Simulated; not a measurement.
**λ, α²F and ρ(T) of GaMoPd in the AlB2 type**

Question: is the lattice of GaMoPd in the AlB2 type stable, and if so, what are its coupling constant and resistivity?

Method: DFT PBE, scalar-relativistic, plane waves, PAW; PAW set soft_1.

The structure was built from a prototype and need not be the compound's stable phase.

## (1) Set-up

It takes space group P-6m2 (No. 187, hexagonal). The conventional cell has a = 3.801 Å, b = 3.801 Å, c = 3.991 Å, α = 90.00°, β = 90.00°, γ = 120.00°. Mo has 6 Ga at 2.97 Å and 6 Pd at 2.97 Å nearest. Nearest to Ga lie 3 Pd at 2.19 Å and 6 Mo at 2.97 Å. Nearest to Pd lie 3 Ga at 2.19 Å and 6 Mo at 2.97 Å. Farther neighbours are not listed.

## (2) Rough relaxation

Large forces or a large pressure at the start call for a first relaxation with loose thresholds.

Contents of input.yaml:

```yaml
crystal:
  lattice:
    - [3.8012, 0.0, 0.0]
    - [-1.9006, 3.29194, 0.0]
    - [0.0, 0.0, 3.99126]
  atoms:
    - { symbol: Mo, position: [0.0, 0.0, 0.0] }
    - { symbol: Ga, position: [0.33333333, 0.66666667, 0.5] }
    - { symbol: Pd, position: [0.66666667, 0.33333333, 0.5] }
kpoints:
  mp_grid: { grid: [6, 6, 6] }
hamiltonian:
  xc: pbe
  pseudopotentials: { kind: paw, paw: { folder: soft_1 } }
scf:
  occupations: { method: gaussian, width: 0.1 }
output:
  forces: true
  stress: true
  eigenvalues: true
relax:
  adjacent_minimum: "off"
  f_tol: 0.05
  max_steps: 80
  cell: { stress_tol: 0.5 }
```

Launch:

```bash
$ dft run input.yaml --threads 4 --pin off --max-ram 12288MiB --backend cpu --events-out ev --progress --plain --runs-dir out
```

Numbers of over 12 decimals in the logs are rounded to 6 here.

What it wrote:

```text
The last accepted step is kept in <dir> (removed where the run ends without a failure and the disk answers)
Engine: dft, x86_64-unknown-linux-gnu
Pseudopotentials: kind: paw
Pseudopotential: Mo, paw, valence charge 14, recommended cutoff 420 eV (normal), soft_1/Mo.paw
Pseudopotential: Ga, paw, valence charge 13, recommended cutoff 420 eV (normal), soft_1/Ga.paw
Pseudopotential: Pd, paw, valence charge 18, recommended cutoff 420 eV (normal), soft_1/Pd.paw
Functional definition: PBE
  parameter kappa = 0.804
  parameter beta = 0.066725
  exchange = pbe_x(kappa = kappa, mu = beta*pi^2/3)
  correlation = pbe_c(beta = beta)
Crystal: 3 atoms, lattice volume = 49.944 Å³
Basis set: ecut = 420 eV, 985 PW (Γ), exchange–correlation on 54×54×54 points (8 copies of the dense FFT grid, shifted against one another)
Bands: 27, of which v1, the nominal top of the filled ones, is band 23 counted from 1 (22 counted from 0)
Symmetry: 12 space group operations
Space group: P-6m2 (ITA 187), of the structure as read, at distance tolerance 3.7e-5 Å
k-points: 28 of 216 (time reversal used)
Non-local potential: Mo, projectors of the file, l = 0: 3, l = 1: 2, l = 2: 2, l = 3: 1
Non-local potential: Ga, projectors of the file, l = 0: 2, l = 1: 2, l = 2: 3, l = 3: 1
Non-local potential: Pd, projectors of the file, l = 0: 2, l = 1: 2, l = 2: 2, l = 3: 1
PAW form: soft (Blöchl's): semilocal exchange-correlation on the pseudo side does not see the compensation charge
PAW one-centre angular grid: Mo, 590 points (default); XC on 64 Gauss nodes
PAW one-centre angular grid: Ga, 590 points (default); XC on 64 Gauss nodes
PAW one-centre angular grid: Pd, 590 points (default); XC on 64 Gauss nodes
Initial density: superposition of atomic densities (chi_scale 0.1, normalization cell, long waves kept (reshape's long-wave potential 0.00 eV rms))
Initial wavefunctions: pseudopotential atomic-orbital guess
Functional: x = pbe(κ = 0.804, μ = 0.219515), c = pbe(β = 0.066725)
SCF iter   1: F=—  HF=-15714.309366 eV  |F-HF|=—  |Δ(HF+E_count)|=         —  Δρ=1.81e-1  dr2=2.13e1  ethr=3.10e-3  ⟨swp⟩=4.8  Hψ=2660  notcnv=0
preconditioner: auto → Kerker (q_TF=auto, 2.681 Å⁻¹)  [metal: Δε(μ)=0.022 eV  Ē_g=10.517 eV  σ=0.100 eV  W_gap=0.12  n_scr=20 (ndim 8)  ℏωp=28.3 eV  f_vac=0.000  D(μ)=4.37/eV (n_scr^D=58)]
SCF iter   2: F=—  HF=-15710.829610 eV  |F-HF|=—  |Δ(HF+E_count)|=    3.48e0  Δρ=7.53e-2  dr2=4.00e0  ethr=3.10e-3  ⟨swp⟩=2.4  Hψ=1744  notcnv=0  defer=3
SCF iter   3: F=—  HF=-15709.949303 eV  |F-HF|=—  |Δ(HF+E_count)|=   8.80e-1  Δρ=2.04e-2  dr2=2.73e-1  ethr=3.10e-3  ⟨swp⟩=2.7  Hψ=1417  notcnv=0  defer=4
SCF iter   4: F=—  HF=-15709.893476 eV  |F-HF|=—  |Δ(HF+E_count)|=   5.58e-2  Δρ=8.21e-3  dr2=3.80e-2  ethr=6.07e-4  ⟨swp⟩=2.0  Hψ=1397  notcnv=0  defer=3
SCF iter   5: F=—  HF=-15709.879399 eV  |F-HF|=—  |Δ(HF+E_count)|=   1.41e-2  Δρ=3.03e-3  dr2=5.37e-3  ethr=8.45e-5  ⟨swp⟩=2.0  Hψ=1016  notcnv=0  defer=3
SCF iter   6: F=—  HF=-15709.878531 eV  |F-HF|=—  |Δ(HF+E_count)|=   8.68e-4  Δρ=9.16e-4  dr2=5.01e-4  ethr=1.19e-5  ⟨swp⟩=2.0  Hψ=1119  notcnv=0  defer=3
SCF iter   7: F=—  HF=-15709.878430 eV  |F-HF|=—  |Δ(HF+E_count)|=   1.01e-4  Δρ=1.98e-4  dr2=2.84e-5  ethr=1.11e-6  ⟨swp⟩=2.0  Hψ=988  notcnv=0  defer=3
SCF iter   8: F=—  HF=-15709.878473 eV  |F-HF|=—  |Δ(HF+E_count)|=   4.31e-5  Δρ=5.96e-5  dr2=2.59e-6  ethr=6.31e-8  ⟨swp⟩=2.1  Hψ=1061  notcnv=0  defer=3
SCF iter   9: F=—  HF=-15709.878472 eV  |F-HF|=—  |Δ(HF+E_count)|=   6.69e-7  Δρ=1.88e-5  dr2=1.20e-7  ethr=5.75e-9  ⟨swp⟩=2.1  Hψ=1099  notcnv=0  defer=3
SCF iter  10: F=-15709.878472 eV  HF=-15709.878472 eV  |F-HF|=6.09e-9  |Δ(HF+E_count)|=   3.19e-8  Δρ=7.03e-6  dr2=2.33e-8  ethr=2.22e-10  ⟨swp⟩=4.6  Hψ=2538  notcnv=0
SCF 1 converged in 10 iterations: F = -15709.878472 eV  dr2 = 2.33e-8
  greatest PAW one-centre occupation: 1.000 electrons in one spin orbital (limit 2), on the Pd atom at site 2 (counted from 0), in its partial waves of l = 0
relax step   1: F+E_penalty+E_count = -15709.87847222 eV  Δ(F+E_penalty+E_count) = +0.000e0 eV  max|allowed force component| = 2.591e-16 eV/Å  Δτ_max = 0.0000 Å  P = +10.861 GPa  Ω = 49.944 Å³  (10 SCF iters, dr2 threshold 1.00e-7 eV, accepted)
Crystal: 3 atoms, lattice volume = 50.752 Å³
Basis set: ecut = 420 eV, 1021 PW (Γ), exchange–correlation on 54×54×54 points (8 copies of the dense FFT grid, shifted against one another)
Initial density: handed on by an earlier stage of this run
Initial wavefunctions: those handed on with the density
iter 1 solved again at ethr=3.79e-5 eV; its pass at ethr=3.10e-3 eV (dr2=1.71e-2 eV) is discarded
SCF iter   1: F=—  HF=-15710.520792 eV  |F-HF|=—  |Δ(HF+E_count)|=         —  Δρ=5.89e-3  dr2=1.70e-2  ethr=3.79e-5  ⟨swp⟩=2.0  Hψ=4944  notcnv=0
preconditioner: auto → Kerker (q_TF=auto, 2.674 Å⁻¹)  [metal: Δε(μ)=0.053 eV  Ē_g=9.317 eV  σ=0.100 eV  W_gap=0.28  n_scr=20 (ndim 8)  ℏωp=28.1 eV  f_vac=0.000  D(μ)=3.47/eV (n_scr^D=28)]
SCF iter   2: F=—  HF=-15710.519364 eV  |F-HF|=—  |Δ(HF+E_count)|=   1.43e-3  Δρ=3.55e-3  dr2=6.28e-3  ethr=3.78e-5  ⟨swp⟩=1.8  Hψ=977  notcnv=0
SCF iter   3: F=—  HF=-15710.519090 eV  |F-HF|=—  |Δ(HF+E_count)|=   2.73e-4  Δρ=1.31e-3  dr2=8.40e-4  ethr=1.40e-5  ⟨swp⟩=2.2  Hψ=1155  notcnv=0
SCF iter   4: F=—  HF=-15710.518570 eV  |F-HF|=—  |Δ(HF+E_count)|=   5.20e-4  Δρ=3.93e-4  dr2=8.51e-5  ethr=1.87e-6  ⟨swp⟩=3.4  Hψ=1294  notcnv=0
SCF iter   5: F=—  HF=-15710.518546 eV  |F-HF|=—  |Δ(HF+E_count)|=   2.39e-5  Δρ=9.77e-5  dr2=6.59e-6  ethr=1.89e-7  ⟨swp⟩=2.0  Hψ=1212  notcnv=0
SCF iter   6: F=—  HF=-15710.518545 eV  |F-HF|=—  |Δ(HF+E_count)|=   8.35e-7  Δρ=2.83e-5  dr2=4.97e-7  ethr=1.46e-8  ⟨swp⟩=2.0  Hψ=1194  notcnv=0
SCF iter   7: F=-15710.518545 eV  HF=-15710.518545 eV  |F-HF|=3.33e-8  |Δ(HF+E_count)|=   8.59e-8  Δρ=8.20e-6  dr2=5.53e-8  ethr=6.67e-10  ⟨swp⟩=7.0  Hψ=3868  notcnv=0
SCF 2 converged in 7 iterations: F = -15710.518545 eV  dr2 = 5.53e-8
relax step   2: F+E_penalty+E_count = -15710.51854523 eV  Δ(F+E_penalty+E_count) = -6.401e-1 eV  max|allowed force component| = 4.443e-17 eV/Å  Δτ_max = 0.0000 Å  P = +2.253 GPa  Ω = 50.752 Å³  energy of the carried Pulay correction = -4.229e-4 eV  (7 SCF iters, dr2 threshold 3.00e-7 eV, accepted)
Crystal: 3 atoms, lattice volume = 49.822 Å³
Basis set: ecut = 420 eV, 961 PW (Γ), exchange–correlation on 54×54×54 points (8 copies of the dense FFT grid, shifted against one another)
iter 1 solved again at ethr=9.04e-5 eV; its pass at ethr=3.10e-3 eV (dr2=4.07e-2 eV) is discarded
[...]
[... from here on, the SCF cycles and remarks between the steps are left out ...]
relax step   4: F+E_penalty+E_count = -15711.29113819 eV  Δ(F+E_penalty+E_count) = -3.670e-1 eV  max|allowed force component| = 3.951e-17 eV/Å  Δτ_max = 0.0000 Å  P = +0.278 GPa  Ω = 48.780 Å³  energy of the carried Pulay correction = +3.866e-5 eV  (7 SCF iters, dr2 threshold 3.00e-7 eV, accepted)
relax step   5: F+E_penalty+E_count = -15711.64479224 eV  Δ(F+E_penalty+E_count) = -3.537e-1 eV  max|allowed force component| = 2.251e-16 eV/Å  Δτ_max = 0.0000 Å  P = +0.873 GPa  Ω = 47.504 Å³  energy of the carried Pulay correction = +3.919e-4 eV  (8 SCF iters, dr2 threshold 3.00e-7 eV, accepted)
relax step   6: F+E_penalty+E_count = -15711.97418841 eV  Δ(F+E_penalty+E_count) = -3.294e-1 eV  max|allowed force component| = 8.635e-17 eV/Å  Δτ_max = 0.0000 Å  P = +1.913 GPa  Ω = 46.239 Å³  energy of the carried Pulay correction = +7.528e-4 eV  (7 SCF iters, dr2 threshold 3.00e-7 eV, accepted)
relax step   7: F+E_penalty+E_count = -15712.18251381 eV  Δ(F+E_penalty+E_count) = -2.083e-1 eV  max|allowed force component| = 2.159e-17 eV/Å  Δτ_max = 0.0000 Å  P = +3.581 GPa  Ω = 45.075 Å³  energy of the carried Pulay correction = +1.083e-3 eV  (7 SCF iters, dr2 threshold 3.00e-7 eV, accepted)
relax step   8: F+E_penalty+E_count = -15712.18532092 eV  Δ(F+E_penalty+E_count) = -2.807e-3 eV  max|allowed force component| = 4.934e-17 eV/Å  Δτ_max = 0.0000 Å  P = -5.435 GPa  Ω = 47.020 Å³  energy of the carried Pulay correction = +2.827e-4 eV  (7 SCF iters, dr2 threshold 3.00e-7 eV, accepted)
relax step   9: F+E_penalty+E_count = -15712.20783258 eV  Δ(F+E_penalty+E_count) = -2.251e-2 eV  max|allowed force component| = 2.159e-17 eV/Å  Δτ_max = 0.0000 Å  P = +0.682 GPa  Ω = 45.454 Å³  energy of the carried Pulay correction = +8.750e-4 eV  (7 SCF iters, dr2 threshold 3.00e-7 eV, accepted)
relax step  10: F+E_penalty+E_count = -15712.20980162 eV  Δ(F+E_penalty+E_count) = -1.969e-3 eV  max|allowed force component| = 9.714e-17 eV/Å  Δτ_max = 0.0000 Å  P = -0.035 GPa  Ω = 45.670 Å³  energy of the carried Pulay correction = +8.033e-4 eV  (6 SCF iters, dr2 threshold 3.00e-7 eV, accepted)
relax step  11: F+E_penalty+E_count = -15712.22576609 eV  Δ(F+E_penalty+E_count) = -1.596e-2 eV  max|allowed force component| = 9.021e-17 eV/Å  Δτ_max = 0.0000 Å  P = +0.735 GPa  Ω = 45.670 Å³  stress off target by 1.07e0 GPa  SCF on the basis re-selected at this cell (its energy is not comparable with the rows above)  (6 SCF iters)
relax step  12: F+E_penalty+E_count = -15712.22660895 eV  Δ(F+E_penalty+E_count) = -8.429e-4 eV  max|allowed force component| = 3.392e-17 eV/Å  Δτ_max = 0.0000 Å  P = +0.095 GPa  Ω = 45.812 Å³  energy of the carried Pulay correction = -4.633e-5 eV  (6 SCF iters, dr2 threshold 3.00e-7 eV, accepted)
iter 1 solved again at ethr=6.53e-9 eV; its pass at ethr=3.10e-3 eV (dr2=2.94e-6 eV) is discarded
SCF iter   1: F=—  HF=-15712.226640 eV  |F-HF|=—  |Δ(HF+E_count)|=         —  Δρ=7.52e-6  dr2=5.61e-9  ethr=6.53e-9  ⟨swp⟩=3.5  Hψ=5126  notcnv=0
preconditioner: auto → none  [metal: Δε(μ)=0.038 eV  Ē_g=9.762 eV  σ=0.100 eV  W_gap=0.21  n_scr=8 (ndim 8)  ℏωp=29.5 eV  f_vac=0.000  D(μ)=3.80/eV (n_scr^D=44)]
iter 2 did not close the SCF: its close was put off for the readings that it lacked (scf_convergence_deferred on its scf_iter line)
SCF iter   2: F=-15712.226649 eV  HF=-15712.226649 eV  |F-HF|=9.68e-10  |Δ(HF+E_count)|=   8.58e-6  Δρ=4.00e-6  dr2=2.32e-9  ethr=1.25e-11  ⟨swp⟩=2.0  Hψ=1364  notcnv=0
iter 3 did not close the SCF: its close was put off for the readings that it lacked (scf_convergence_deferred on its scf_iter line)
SCF iter   3: F=-15712.226649 eV  HF=-15712.226649 eV  |F-HF|=5.09e-10  |Δ(HF+E_count)|=   1.46e-9  Δρ=1.08e-6  dr2=2.67e-10  ethr=5.15e-12  ⟨swp⟩=2.0  Hψ=1159  notcnv=0
iter 4 did not close the SCF: its close was put off for the readings that it lacked (scf_convergence_deferred on its scf_iter line)
SCF iter   4: F=-15712.226649 eV  HF=-15712.226649 eV  |F-HF|=1.82e-12  |Δ(HF+E_count)|=  7.28e-11  Δρ=2.30e-7  dr2=1.31e-11  ethr=1.00e-12  ⟨swp⟩=2.2  Hψ=1085  notcnv=0
iter 5 did not close the SCF: its close was put off for the readings that it lacked (scf_convergence_deferred on its scf_iter line)
SCF iter   5: F=-15712.226649 eV  HF=-15712.226649 eV  |F-HF|=1.82e-12  |Δ(HF+E_count)|=  1.82e-12  Δρ=7.10e-8  dr2=1.23e-12  ethr=1.00e-12  ⟨swp⟩=1.0  Hψ=756  notcnv=0
SCF iter   6: F=-15712.226649 eV  HF=-15712.226649 eV  |F-HF|=0.00e0  |Δ(HF+E_count)|=  1.82e-12  Δρ=2.01e-8  dr2=9.78e-14  ethr=1.00e-12  ⟨swp⟩=1.3  Hψ=1639  notcnv=0
SCF 13 converged in 6 iterations: F = -15712.226649 eV  dr2 = 9.78e-14
relax step  13: F+E_penalty+E_count = -15712.22664869 eV  Δ(F+E_penalty+E_count) = -3.974e-5 eV  max|allowed force component| = 3.315e-17 eV/Å  Δτ_max = 0.0000 Å  P = +0.095 GPa  Ω = 45.812 Å³  stress off target by 1.43e-1 GPa  SCF on the basis re-selected at this cell (its energy is not comparable with the rows above)  (6 SCF iters)
basis re-selected at this cell: Δ(F+E_penalty+E_count) = -3.974e-5 eV, ΔP = -0.001 GPa vs the last step (what re-selecting the basis moved, of the pressure what is left beyond the Pulay correction that the steps carried, after the strain that the cell walked since its last selection, with what the two solves' SCF thresholds leave and, on support functions, any second-order correction that the steps lacked; it is no m [...]
SCF converged after 6 iterations
Free energy (F): -15712.226649 eV
Harris-Foulkes:  -15712.226649 eV  (|F-HF|=0.00e0)
Internal energy: -15712.207640 eV  (E = F + TS)
E sigma→0 (E₀):  -15712.217144 eV
Entropy (-TS):   -0.019009 eV (-6.336 meV/atom)
Fermi energy:    18.005340 eV
--- Per-component energies (eV) ---
  E_band       = -215.494984
  E_kinetic    = 980.963523
  E_local      = -3876.868530  (includes V_loc(G=0)·N_el)
  E_nonlocal   = 425.264942
  E_hartree    = 1848.809429
  E_xc         = -378.537430
  E_vxc        = -451.580974  (∫ρ·V_xc dr)
  E_paw        = -9012.795200  (= ΣΔE_a)
  E_vpaw       = -990.892906  (= ΣTr[D̂ρ^β])
  E_aug_tail   = 0.000102  (compensation charges beyond the density's cutoff)
  E_ewald      = -5699.044475
  E_smearing   = -0.019009  (= −TS)
  E_closure    = -0.000000  (closes the sum)
  Σ components = -15712.226649   (vs F -15712.226649, Δ=0.00e0)
--- Forces (eV/Å), atoms counted from 1 ---
  atom   1  Mo    -0.00000000     0.00000000     0.00000000
  atom   2  Ga     0.00000000     0.00000000     0.00000000
  atom   3  Pd     0.00000000    -0.00000000    -0.00000000
  max |Σ_I F_I| component: 6.13e-17 eV/Å
--- Stress (GPa, compression-positive) ---
        0.142589      -0.000000       0.000000
       -0.000000       0.142589       0.000000
       -0.000000       0.000000      -0.001164
  P = ⅓ Tr σ = 0.0947 GPa (0.947 kbar)
--- Band table (eV; the first three rows and the last of 28) ---
  k-point 0: bands = [... 19 lower, 15.5020, 15.6363, 15.6363, 19.4803, 19.4803, 20.4864, 22.7289, 22.7289]
  k-point 1: bands = [... 19 lower, 16.2004, 16.5343, 16.5343, 18.6242, 18.6242, 20.7683, 23.4776, 23.8763]
  k-point 2: bands = [... 19 lower, 17.3497, 17.3497, 17.8709, 18.1073, 18.1073, 20.9611, 21.6903, 23.3459]
  k-point 27: bands = [... 19 lower, 15.6872, 16.9918, 17.3267, 18.0209, 19.7603, 20.4678, 20.5320, 20.5466]
--- Relaxed structure (11 steps of the walk, 11 accepted, 2 SCFs on fresh bases) ---
  F+E_penalty+E_count = -15712.22664869 eV   max|allowed force component| = 3.315e-17 eV/Å   (the final SCF, on the basis selected at the relaxed cell)
  cell:  # Å, volume = 45.8119 Å³
    - [4.367663, 3.1444864971852184e-17, 1.0987277238332206e-17]
    - [-2.183831, 3.782507, -5.493638619166101e-18]
    - [1.1536633679203032e-17, 0, 2.773000]
  atoms:
    - { symbol: Mo, position: [0, 0, 0] }
    - { symbol: Ga, position: [0.333333, 0.666667, 0.5] }
    - { symbol: Pd, position: [0.666667, 0.333333, 0.5] }
```

Wall time 6.5 s (4 threads of AMD EPYC 9R45, shared host); peak memory 0.47 GiB; 22 s of CPU time.

Step by step:

| step | energy less that of the first step (eV) | largest force component (eV/Å) | pressure (GPa) | volume (Å³) |
| --- | --- | --- | --- | --- |
| 1 | 0.0000 | 0.0000 | 10.86 | 49.94 |
| 2 | -0.6401 | 0.0000 | 2.25 | 50.75 |
| 3 | -1.0456 | 0.0000 | 1.02 | 49.82 |
| 4 | -1.4127 | 0.0000 | 0.28 | 48.78 |
| 5 | -1.7663 | 0.0000 | 0.87 | 47.50 |
| 6 | -2.0957 | 0.0000 | 1.91 | 46.24 |
| 7 | -2.3040 | 0.0000 | 3.58 | 45.07 |
| 8 | -2.3068 | 0.0000 | -5.43 | 47.02 |
| 9 | -2.3294 | 0.0000 | 0.68 | 45.45 |
| 10 | -2.3313 | 0.0000 | -0.03 | 45.67 |
| 11* | -2.3473 | 0.0000 | 0.74 | 45.67 |
| 12 | -2.3481 | 0.0000 | 0.10 | 45.81 |
| 13* | -2.3482 | 0.0000 | 0.09 | 45.81 |

Relaxation steps marked * repeat the geometry before them on a plane-wave basis chosen anew for their cell, so energy and pressure can jump there.

The run keeps the 12 symmetry operations that it works with, so distortions that break them were not tested.

| cell as run | before | after | change |
| --- | --- | --- | --- |
| a (Å) | 3.801 | 4.368 | +14.9 % |
| b (Å) | 3.801 | 4.368 | +14.9 % |
| c (Å) | 3.991 | 2.773 | -30.5 % |
| volume (Å³/atom) | 16.65 | 15.27 | -8.3 % |

Final coordinates:

```xyz
3
Lattice="4.3677 0.0000 0.0000 -2.1838 3.7825 0.0000 0.0000 0.0000 2.7730" Properties=species:S:1:pos:R:3 pbc="T T T"
Mo    0.0000    0.0000    0.0000
Ga    0.0000    2.5217    1.3865
Pd    2.1838    1.2608    1.3865
```

This step gave:

```yaml
pressure: 0.09467 GPa
volume_per_atom: 15.27 Å³/atom
metallic_on_mesh: yes
gap_on_the_k_mesh: 0 eV
```

The largest force is now zero by symmetry and the largest stress component 0.14 GPa.

## (3) Relaxation

The structure is brought to rest under this functional.

input.yaml, the sections that differ from step 2:

```yaml
crystal:
  lattice:
    - [4.3676627738, 0.0, 0.0]
    - [-2.1838313869, 3.7825069173, 0.0]
    - [0.0, 0.0, 2.7730004878]
  atoms:
    - { symbol: Mo, position: [0.0, 0.0, 0.0] }
    - { symbol: Ga, position: [0.3333333333, 0.6666666667, 0.5] }
    - { symbol: Pd, position: [0.6666666667, 0.3333333333, 0.5] }
kpoints:
  mp_grid: { grid: [9, 9, 10] }
relax:
  adjacent_minimum: "off"
  f_tol: 0.005
  max_steps: 80
  cell: { stress_tol: 0.05 }
# hamiltonian, scf, output: as in step 2
```

What it wrote:

```text
[the first part of the log is left out]
  E_vxc        = -451.520098  (∫ρ·V_xc dr)
  E_paw        = -9012.948433  (= ΣΔE_a)
  E_vpaw       = -991.172080  (= ΣTr[D̂ρ^β])
  E_aug_tail   = 0.000101  (compensation charges beyond the density's cutoff)
  E_ewald      = -5697.995129
  E_smearing   = -0.021698  (= −TS)
  E_closure    = -0.000000  (closes the sum)
  Σ components = -15712.209735   (vs F -15712.209735, Δ=0.00e0)
[...]
--- Stress (GPa, compression-positive) ---
       -0.043873       0.000000       0.000000
        0.000000      -0.043873       0.000000
        0.000000       0.000000      -0.048283
  P = ⅓ Tr σ = -0.0453 GPa (-0.453 kbar)
--- Band table (eV; the first three rows and the last of 72) ---
[...]
--- Relaxed structure (2 steps of the walk, 2 accepted, 1 SCFs on fresh bases) ---
[...]
cell:  # Å, volume = 45.8372 Å³
    - [4.368406, 0, 0.0]
    - [-2.184203, 3.783150, 0.0]
    - [0.0, 0.0, 2.773583]
  atoms:
    - { symbol: Mo, position: [0, 0, 0.0] }
    - { symbol: Ga, position: [0.333333, 0.666667, 0.5] }
    - { symbol: Pd, position: [0.666667, 0.333333, 0.5] }
```

It took 2.8 s on 4 threads; peak memory 0.53 GiB.

Little changed from the start: no atom moved by 0.005 Å and no cell edge by 0.1 %.

This step gave:

```
pressure        : -0.04534 GPa
volume per atom : 15.28 Å³/atom
```

The largest force is now zero by symmetry and the largest stress component 0.048 GPa.

(Continued in part 2 of 4.)

[Logs are printed without paths, hosts, clocks, repeated set-up lines and the standing remarks that a program may print on its own settings, such as how far it seeks lower states.]

[Hosts, paths, dates, database ids (printed as entryN), source tags and the programs' standing remarks are cut or masked in the printed files.]
